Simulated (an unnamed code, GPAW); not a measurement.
# CN in line between two Al chains: current against bias, fitted and tested on a withheld row

System: CN in line between two Al chains, 14 Al, 1 C and 1 N in the cell. Cell as run: a = 9.000, b = 9.000, c = 35.867 Å, angles 90.0, 90.0, 90.0°, 16 atoms.

Method: unnamed-code plane waves; relaxation of the junction with the lead ends held; PAW set soft_1; GPAW LCAO, PAW setups; Landauer transmission from Green's functions with principal layers (ASE), zero bias (GPAW 26.7.0). Settings shared by all rows: DZP basis, PBE, grid spacing 0.18 Å, smearing width 0.1 eV, energies (-2, 2, 0.025) eV, broadening 0.0001 eV, 1×1×2 SCF mesh, 12 k-points along the leads, period 9.6 Å, temperature 300 K. The run had no spin polarisation, so a magnetic state, which chains and small molecules with open shells often have, wasn't tested. The currents use the zero-bias T(E) throughout, which holds only while the bias is small against the distance to the nearest feature.

Current through one cell, from the zero-bias transmission. not self-consistent under bias; the bias window is split evenly.

The table, with one value held back:

```tsv
bias (V)	current (μA)
0.1	5.9
0.2	11.8
0.5	29.1
1	?
1.5	91.6
2	125.6
```

Q: Choose a law, fit it, and give the withheld current (bias = 1 V).

**Law.** With a transmission fixed at zero bias and a window split evenly, the current is odd in the bias: the first term is the conductance and the next ones follow the change of the transmission across the window. In symbols, I = c1 V + c3 V³ + c5 V⁵, with current in μA.

**Fit.** Least squares on 5 rows gives c1 = 58.034, c3 = 1.5437 and c5 = -0.087984.

```tsv
bias (V)	computed	fit	computed − fit
0.1	5.9	5.80	0.10
0.2	11.8	11.62	0.18
0.5	29.1	29.21	-0.11
1.5	91.6	91.59	0.01
2	125.6	125.60	0.00
```

In this fit the linear term is a conductance of 0.749 G₀ (G₀ = 77.48 μS).

**Prediction.** At bias = 1 V the law predicts 59.49 μA. The computed value is 58.9 μA, 0.59 below the prediction (1.0 % of it). The row lies between fitted rows, so this is an interpolation. The miss is 5.7 times the rms residual of the fit, 0.10.

Measured cost: 2.1 min on 1 thread of Arm Neoverse V1, shared host (GPAW, transmission, PBE, LCAO, Al14CN, 16 atoms, k-mesh 1×1×2, basis dzp, transverse mesh 1×1).

[Logs are printed without paths, hosts, clocks, repeated set-up lines and the standing remarks that a program may print on its own settings, such as how far it seeks lower states.]

[Hosts, paths, dates, database ids (printed as entryN), source tags and the programs' standing remarks are cut or masked in the printed files.]
